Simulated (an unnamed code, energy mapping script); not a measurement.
# LiMnO2 in the alpha-NaFeO2 structure: exchange couplings from total energies, part 2 of 2

How strongly do the moments of LiMnO2 in the alpha-NaFeO2 structure couple under PBEsol+U (3 eV)? The plan is to run several orders and fit a Heisenberg model.

PBEsol with U = 3 eV on Mn d, ortho-atomic projectors; plane waves, U on orthogonalised atomic orbitals unless named otherwise, collinear spin, no spin–orbit coupling.

So far. Step 4 (Run 2 (compensated +−; cell A, 8 atoms)): The run ends antiferromagnetic, 13.71 meV a magnetic atom below the parallel order of its cell, a difference that unlike orbital or electronic states can set, not exchange alone (energies taken at zero occupation width, not the printed F). Step 5 (Order 3: parallel, cell B of 8 atoms): The run ends ferromagnetic.

## 6. Run 4 (compensated +−; cell B, 8 atoms)

This order reverses 0 of the 6 neighbours at 2.96 Å, 6 of the 6 neighbours at 5.05 Å and 0 of the 6 neighbours at 5.13 Å, counted for an average magnetic atom.

input.yaml

```yaml
crystal:
  lattice:
    - [1.482109535, -2.567089017, -8.685e-06]
    - [2.96421907, 0.0, 0.0]
    - [1.482109535, -0.855728503, 9.506209095]
  atoms:
    - { symbol: Li, position: [0.0, 0.0, 0.0] }
    - { symbol: Li, position: [0.5, 0.5, 0.5] }
    - { symbol: Mn, position: [0.75, 0.75, 0.75], spin: 4.5 }
    - { symbol: Mn, position: [0.25, 0.25, 0.25], spin: -4.5 }
    - { symbol: O, position: [0.878054658, 0.878054658, 0.365836028] }
    - { symbol: O, position: [0.378054658, 0.378054658, 0.865836028] }
    - { symbol: O, position: [0.621945342, 0.621945342, 0.134163972] }
    - { symbol: O, position: [0.121945342, 0.121945342, 0.634163972] }
magnetization:
  spin_polarized: true
kpoints:
  mp_grid: { grid: [12, 12, 12] }
hamiltonian:
  xc: pbesol
  hubbard:
    sites:
      - { species: Mn, l: d, u_eff: 3.0 }
      - { site: 2, l: d, u_eff: 3.0, starting_ns: [{ spin: up, occupation_matrix: mn2_major }, { spin: down, occupation_matrix: mn2_minor }] }
      - { site: 3, l: d, u_eff: 3.0, starting_ns: [{ spin: up, occupation_matrix: mn2_minor }, { spin: down, occupation_matrix: mn2_major }] }
    projectors: ortho-atomic
    occupation_matrices:
      mn2_major:
        matrix:
          - [0.997, 0.0, 0.0, 0.0, 0.0]
          - [0.0, 0.865, 0.0, 0.0, 0.096]
          - [0.0, 0.0, 0.865, 0.096, 0.0]
          - [0.0, 0.0, 0.096, 0.926, 0.0]
          - [0.0, 0.096, 0.0, 0.0, 0.926]
      mn2_minor:
        matrix:
          - [0.068, 0.0, 0.0, 0.0, 0.0]
          - [0.0, 0.156, 0.0, 0.0, -0.069]
          - [0.0, 0.0, 0.156, -0.069, 0.0]
          - [0.0, 0.0, -0.069, 0.127, 0.0]
          - [0.0, -0.069, 0.0, 0.0, 0.127]
scf:
  occupations: { method: fermi_dirac, width: 0.05 }
output:
  eigenvalues: true
```

On the command line:

```sh
> dft run input.yaml --threads 4 --pin off --max-ram 8192MiB --backend cpu --events-out ev --progress --plain --runs-dir out
```

Numbers of over 12 decimals in the logs are rounded to 6 here.

The program printed:

```text
[...]
Crystal: 8 atoms, lattice volume = 72.337 Å³
Basis set: ecut = 420 eV, 1387 PW (Γ)
Bands: 43, of which v1, the nominal top of the filled ones, is band 30 counted from 1 (29 counted from 0)
Symmetry: 4 space group operations
k-points: 476 of 1728
[...]
Starting moments: Σ|m| = 9 μB on 2 of 8 sites
[...]
k-point 1 ↑: bands = [... 26 lower, 7.7495, 7.7495, 7.8945, 10.6098, 10.6098, 12.3949, 12.3949, 12.8391, ... 9 higher]
  k-point 2 ↑: bands = [... 26 lower, 7.7452, 7.7452, 7.8705, 10.6099, 10.6099, 12.3948, 12.3948, 12.8401, ... 9 higher]
  k-point 475 ↓: bands = [... 26 lower, 6.7129, 6.7315, 7.2652, 10.1823, 10.4850, 11.8460, 13.2729, 13.3446, ... 9 higher]
Occupation matrices written to <dir>
[key lines of the parts left out:]
SCF converged after 13 iterations
Magnetization: 0.0000 μB (30.0000 up, 30.0000 down)
Free energy (F): -10387.992274 eV
Fermi energy:    10.113375 eV
```

The job ended after 31 s (4 threads of Arm Neoverse V1, shared host; peak memory 2.1 GiB).

The run ends antiferromagnetic, 39.41 meV a magnetic atom above the parallel order of its cell, a difference that unlike orbital or electronic states can set, not exchange alone (energies taken at zero occupation width, not the printed F).

## 7. Run 5 (parallel; cell C, 8 atoms)

A new cell needs its own zero of energy.

This run holds the same structure in another cell (b 2.964 → 5.052 Å, c 9.659 → 5.134 Å, α 81.2 → 99.8°, β 81.2 → 90.0°, γ 60.0 → 107.1°).

input.yaml

```yaml
crystal:
  lattice:
    - [2.96421907, 0.0, 0.0]
    - [-1.482109535, 0.855680257, 4.75310889]
    - [0.0, -5.134178034, -1.737e-05]
  atoms:
    - { symbol: Li, position: [0.5, 0.0, 0.5] }
    - { symbol: Li, position: [0.0, 0.0, 0.0] }
    - { symbol: Mn, position: [0.25, 0.5, 0.75], spin: 4.5 }
    - { symbol: Mn, position: [0.75, 0.5, 0.25], spin: 4.5 }
    - { symbol: O, position: [0.865836028, 0.731672055, 0.621945342] }
    - { symbol: O, position: [0.365836028, 0.731672055, 0.121945342] }
    - { symbol: O, position: [0.634163972, 0.268327945, 0.878054658] }
    - { symbol: O, position: [0.134163972, 0.268327945, 0.378054658] }
magnetization:
  spin_polarized: true
kpoints:
  mp_grid: { grid: [11, 11, 6] }
hamiltonian:
  xc: pbesol
  hubbard:
    sites:
      - { species: Mn, l: d, u_eff: 3.0 }
      - { site: 2, l: d, u_eff: 3.0, starting_ns: [{ spin: up, occupation_matrix: mn2_major }, { spin: down, occupation_matrix: mn2_minor }] }
      - { site: 3, l: d, u_eff: 3.0, starting_ns: [{ spin: up, occupation_matrix: mn2_major }, { spin: down, occupation_matrix: mn2_minor }] }
    projectors: ortho-atomic
    occupation_matrices:
      mn2_major:
        matrix:
          - [0.997, 0.0, 0.0, 0.0, 0.0]
          - [0.0, 0.865, 0.0, 0.0, 0.096]
          - [0.0, 0.0, 0.865, 0.096, 0.0]
          - [0.0, 0.0, 0.096, 0.926, 0.0]
          - [0.0, 0.096, 0.0, 0.0, 0.926]
      mn2_minor:
        matrix:
          - [0.068, 0.0, 0.0, 0.0, 0.0]
          - [0.0, 0.156, 0.0, 0.0, -0.069]
          - [0.0, 0.0, 0.156, -0.069, 0.0]
          - [0.0, 0.0, -0.069, 0.127, 0.0]
          - [0.0, -0.069, 0.0, 0.0, 0.127]
scf:
  occupations: { method: fermi_dirac, width: 0.05 }
output:
  eigenvalues: true
```

The program printed:

```text
[...]
Crystal: 8 atoms, lattice volume = 72.337 Å³
Basis set: ecut = 420 eV, 1389 PW (Γ)
Bands: 43, of which v1, the nominal top of the filled ones, is band 30 counted from 1 (29 counted from 0)
Symmetry: 8 space group operations
[...]
k-points: 204 of 726
[...]
Starting moments: Σ|m| = 9 μB on 2 of 8 sites
[...]
k-point 0 ↑: bands = [... 26 lower, 6.7009, 7.3518, 7.3851, 7.7622, 7.7624, 7.8665, 9.8583, 10.3347, ... 9 higher]
  k-point 1 ↑: bands = [... 26 lower, 7.1314, 7.1688, 7.5013, 7.7678, 7.8290, 7.9271, 9.8517, 10.3226, ... 9 higher]
  k-point 2 ↑: bands = [... 26 lower, 6.8552, 7.5809, 7.6475, 7.7296, 7.9191, 7.9587, 9.8214, 9.9246, ... 9 higher]
  k-point 203 ↓: bands = [... 26 lower, 12.3485, 12.3532, 13.0231, 13.0489, 13.2706, 13.3230, 13.8492, 13.8980, ... 9 higher]
Occupation matrices written to <dir>
[key lines of the parts left out:]
SCF converged after 13 iterations
Magnetization: 8.0000 μB (34.0000 up, 26.0000 down)
Free energy (F): -10388.062481 eV
Fermi energy:    10.140900 eV
```

It took 24 s on 4 threads; peak memory 1.2 GiB; 91 s of CPU time.

The run ends ferromagnetic. For each magnetic atom its energy differs from the parallel run of the first cell by -0.14 meV, an error that one common reference would have brought in.

## 8. Order 6: compensated +−, cell C of 8 atoms

This order reverses 4 of the 6 neighbours at 2.96 Å, 2 of the 6 neighbours at 5.05 Å and 4 of the 6 neighbours at 5.13 Å, counted for an average magnetic atom.

input.yaml, as its differences from that of step 7:

```diff
@@ -9,3 +9,3 @@
     - { symbol: Mn, position: [0.25, 0.5, 0.75], spin: 4.5 }
-    - { symbol: Mn, position: [0.75, 0.5, 0.25], spin: 4.5 }
+    - { symbol: Mn, position: [0.75, 0.5, 0.25], spin: -4.5 }
     - { symbol: O, position: [0.865836028, 0.731672055, 0.621945342] }
@@ -24,3 +24,3 @@
       - { site: 2, l: d, u_eff: 3.0, starting_ns: [{ spin: up, occupation_matrix: mn2_major }, { spin: down, occupation_matrix: mn2_minor }] }
-      - { site: 3, l: d, u_eff: 3.0, starting_ns: [{ spin: up, occupation_matrix: mn2_major }, { spin: down, occupation_matrix: mn2_minor }] }
+      - { site: 3, l: d, u_eff: 3.0, starting_ns: [{ spin: up, occupation_matrix: mn2_minor }, { spin: down, occupation_matrix: mn2_major }] }
     projectors: ortho-atomic
```

The program printed:

```text
[...]
Crystal: 8 atoms, lattice volume = 72.337 Å³
Basis set: ecut = 420 eV, 1389 PW (Γ)
Bands: 43, of which v1, the nominal top of the filled ones, is band 30 counted from 1 (29 counted from 0)
Symmetry: 4 space group operations
[...]
k-points: 204 of 726
[...]
Starting moments: Σ|m| = 9 μB on 2 of 8 sites
[...]
k-point 1 ↑: bands = [... 26 lower, 7.6096, 7.8084, 7.9561, 10.0706, 10.2985, 12.2156, 12.7896, 12.8882, ... 9 higher]
  k-point 2 ↑: bands = [... 26 lower, 7.5597, 7.8549, 7.9602, 10.1156, 10.1387, 12.1717, 12.7584, 12.9268, ... 9 higher]
  k-point 203 ↓: bands = [... 26 lower, 6.9587, 7.1295, 7.6187, 9.9112, 10.2773, 12.4231, 12.5899, 13.0618, ... 9 higher]
Occupation matrices written to <dir>
[key lines of the parts left out:]
SCF converged after 14 iterations
Magnetization: 0.0000 μB (30.0000 up, 30.0000 down)
Free energy (F): -10388.077001 eV
Fermi energy:    10.115738 eV
```

It took 15 s on 4 threads; peak memory 1.1 GiB; 58 s of CPU time.

The run ends antiferromagnetic, 10.50 meV a magnetic atom below the parallel order of its cell, a difference that unlike orbital or electronic states can set, not exchange alone (energies taken at zero occupation width, not the printed F).

## 9. Run 7 (parallel; cell D, 12 atoms)

A new cell needs its own zero of energy.

input.yaml

```yaml
crystal:
  lattice:
    - [-1.482109535, 2.567089017, 8.685e-06]
    - [-1.482109535, -0.855680257, -4.75310889]
    - [-4.446328605, -4.278497777, 4.75309152]
  atoms:
    - { symbol: Li, position: [0.333333333, 0.666666667, 0.666666667] }
    - { symbol: Li, position: [0.666666667, 0.333333333, 0.333333333] }
    - { symbol: Li, position: [0.0, 0.0, 0.0] }
    - { symbol: Mn, position: [0.5, 0.5, 0.0], spin: 4.5 }
    - { symbol: Mn, position: [0.833333333, 0.166666667, 0.666666667], spin: 4.5 }
    - { symbol: Mn, position: [0.166666667, 0.833333333, 0.333333333], spin: 4.5 }
    - { symbol: O, position: [0.414630228, 0.097588402, 0.829260457] }
    - { symbol: O, position: [0.747963562, 0.764255068, 0.495927123] }
    - { symbol: O, position: [0.081296895, 0.430921735, 0.16259379] }
    - { symbol: O, position: [0.585369772, 0.902411598, 0.170739543] }
    - { symbol: O, position: [0.918703105, 0.569078265, 0.83740621] }
    - { symbol: O, position: [0.252036438, 0.235744932, 0.504072877] }
magnetization:
  spin_polarized: true
kpoints:
  mp_grid: { grid: [11, 7, 11] }
hamiltonian:
  xc: pbesol
  hubbard:
    sites:
      - { species: Mn, l: d, u_eff: 3.0 }
      - { site: 3, l: d, u_eff: 3.0, starting_ns: [{ spin: up, occupation_matrix: mn2_major }, { spin: down, occupation_matrix: mn2_minor }] }
      - { site: 4, l: d, u_eff: 3.0, starting_ns: [{ spin: up, occupation_matrix: mn2_major }, { spin: down, occupation_matrix: mn2_minor }] }
      - { site: 5, l: d, u_eff: 3.0, starting_ns: [{ spin: up, occupation_matrix: mn2_major }, { spin: down, occupation_matrix: mn2_minor }] }
    projectors: ortho-atomic
    occupation_matrices:
      mn2_major:
        matrix:
          - [0.997, 0.0, 0.0, 0.0, 0.0]
          - [0.0, 0.865, 0.0, 0.0, 0.096]
          - [0.0, 0.0, 0.865, 0.096, 0.0]
          - [0.0, 0.0, 0.096, 0.926, 0.0]
          - [0.0, 0.096, 0.0, 0.0, 0.926]
      mn2_minor:
        matrix:
          - [0.068, 0.0, 0.0, 0.0, 0.0]
          - [0.0, 0.156, 0.0, 0.0, -0.069]
          - [0.0, 0.0, 0.156, -0.069, 0.0]
          - [0.0, 0.0, -0.069, 0.127, 0.0]
          - [0.0, -0.069, 0.0, 0.0, 0.127]
scf:
  occupations: { method: fermi_dirac, width: 0.05 }
output:
  eigenvalues: true
```

The program printed:

```text
[...]
Crystal: 12 atoms, lattice volume = 108.505 Å³
Basis set: ecut = 420 eV, 2105 PW (Γ)
Bands: 64, of which v1, the nominal top of the filled ones, is band 45 counted from 1 (44 counted from 0)
Symmetry: 6 space group operations
k-points: 424 of 847
[...]
Starting moments: Σ|m| = 13.5 μB on 3 of 12 sites
[...]
k-point 1 ↑: bands = [... 41 lower, 7.3466, 7.3567, 7.4845, 7.5904, 7.7636, 7.7733, 7.8772, 10.1110, ... 15 higher]
  k-point 2 ↑: bands = [... 41 lower, 7.2525, 7.3006, 7.5695, 7.7187, 7.7417, 7.8031, 7.9200, 10.0299, ... 15 higher]
  k-point 423 ↓: bands = [... 41 lower, 12.6707, 12.7865, 13.2351, 13.2389, 13.2846, 13.3011, 13.3032, 13.7987, ... 15 higher]
Occupation matrices written to <dir>
[key lines of the parts left out:]
SCF converged after 13 iterations
Magnetization: 12.0000 μB (51.0000 up, 39.0000 down)
Free energy (F): -15582.093085 eV
Fermi energy:    10.139327 eV
```

Run time: 2.3 min. Hardware: 4 threads; peak memory 4.2 GiB.

The run ends ferromagnetic. For each magnetic atom its energy differs from the parallel run of the first cell by 0.15 meV, an error that one common reference would have brought in.

## 10. Uncompensated ++− start in cell D (12 atoms)

This order reverses 2.67 of the 6 neighbours at 2.96 Å, 2.67 of the 6 neighbours at 5.05 Å and 4 of the 6 neighbours at 5.13 Å, counted for an average magnetic atom.

input.yaml, as its differences from that of step 9:

```diff
@@ -11,3 +11,3 @@
     - { symbol: Mn, position: [0.833333333, 0.166666667, 0.666666667], spin: 4.5 }
-    - { symbol: Mn, position: [0.166666667, 0.833333333, 0.333333333], spin: 4.5 }
+    - { symbol: Mn, position: [0.166666667, 0.833333333, 0.333333333], spin: -4.5 }
     - { symbol: O, position: [0.414630228, 0.097588402, 0.829260457] }
@@ -29,3 +29,3 @@
       - { site: 4, l: d, u_eff: 3.0, starting_ns: [{ spin: up, occupation_matrix: mn2_major }, { spin: down, occupation_matrix: mn2_minor }] }
-      - { site: 5, l: d, u_eff: 3.0, starting_ns: [{ spin: up, occupation_matrix: mn2_major }, { spin: down, occupation_matrix: mn2_minor }] }
+      - { site: 5, l: d, u_eff: 3.0, starting_ns: [{ spin: up, occupation_matrix: mn2_minor }, { spin: down, occupation_matrix: mn2_major }] }
     projectors: ortho-atomic
```

The program printed:

```text
[...]
Crystal: 12 atoms, lattice volume = 108.505 Å³
Basis set: ecut = 420 eV, 2105 PW (Γ)
Bands: 64, of which v1, the nominal top of the filled ones, is band 45 counted from 1 (44 counted from 0)
Symmetry: 2 space group operations
k-points: 424 of 847
[...]
Starting moments: Σ|m| = 13.5 μB on 3 of 12 sites
[...]
k-point 1 ↑: bands = [... 41 lower, 7.4841, 7.7519, 7.8205, 7.9064, 10.2474, 10.3157, 10.3547, 10.5838, ... 15 higher]
  k-point 2 ↑: bands = [... 41 lower, 7.5344, 7.7190, 7.8577, 7.9167, 10.2469, 10.3077, 10.3208, 10.5562, ... 15 higher]
  k-point 423 ↓: bands = [... 41 lower, 7.5115, 9.8496, 10.2847, 12.2334, 12.2800, 12.8838, 12.9197, 13.1273, ... 15 higher]
Occupation matrices written to <dir>
[key lines of the parts left out:]
SCF converged after 21 iterations
Magnetization: 4.0073 μB (47.0037 up, 42.9963 down)
Free energy (F): -15582.044199 eV
Fermi energy:    10.151134 eV
```

The job ended after 3.6 min (4 threads; peak memory 4.3 GiB).

The run ends ferrimagnetic, 14.77 meV a magnetic atom above the parallel order of its cell, a difference that unlike orbital or electronic states can set, not exchange alone (energies taken at zero occupation width, not the printed F).

## 11. The fit

Each energy difference is a sum of couplings weighted by the pairs that the order reverses. A few near shells are fitted to the differences by least squares. Energies are those extrapolated to zero occupation width, not the free energies F.

The orders side by side; each is measured from the parallel order in the same cell and on the same mesh:

```tsv
order	atoms	energy (meV a magnetic atom)	moments (μB)	moments kept as typed	opposed neighbours at 2.96, 5.05, 5.13 Å
parallel in cell A	8	0.00	3.54	yes	0, 0, 0
compensated +− in cell A	8	-13.71	3.45	yes	4, 4, 4
parallel in cell B	8	0.00	3.54	yes	0, 0, 0
compensated +− in cell B	8	39.41	3.53	yes	0, 6, 0
parallel in cell C	8	0.00	3.54	yes	0, 0, 0
compensated +− in cell C	8	-10.50	3.44	yes	4, 2, 4
parallel in cell D	12	0.00	3.54	yes	0, 0, 0
uncompensated ++− in cell D	12	14.77	3.42 to 3.48	yes	2.67, 2.67, 4
```

Couplings from the energies, with E = −Σ J e·e over ordered pairs:

```tsv
pair	distance (Å)	neighbours	J (meV)
Mn–Mn	2.96	6	-10.8
Mn–Mn	5.05	6	3.07
Mn–Mn	5.13	6	7.03
```

## 12. Summary of results

```
couplings : not to be trusted
```

Between the runs the occupations of the corrected shell change by more than 0.2 electrons in one orbital, or the parallel runs differ in their moments. Whether a run was caught in another orbital state or the shell answers to the reversal itself, the energy differences hold more than the exchange of fixed moments, so a Heisenberg reading is in doubt. The cell was built from a prototype and relaxed; a distortion that needs a larger cell, or another structure that the compound may prefer, is not captured.

[Logs and program files are shortened in this print: banners, set-up blocks, solver, clock and traceback lines can be left out without a mark of their own.]

[Logs are printed without paths, hosts, clocks, repeated set-up lines and the standing remarks that a program may print on its own settings, such as how far it seeks lower states.]

[Hosts, paths, dates, database ids (printed as entryN), source tags and the programs' standing remarks are cut or masked in the printed files.]

[Where a cell is said to come from a database of computed structures, the database is the Materials Project.]
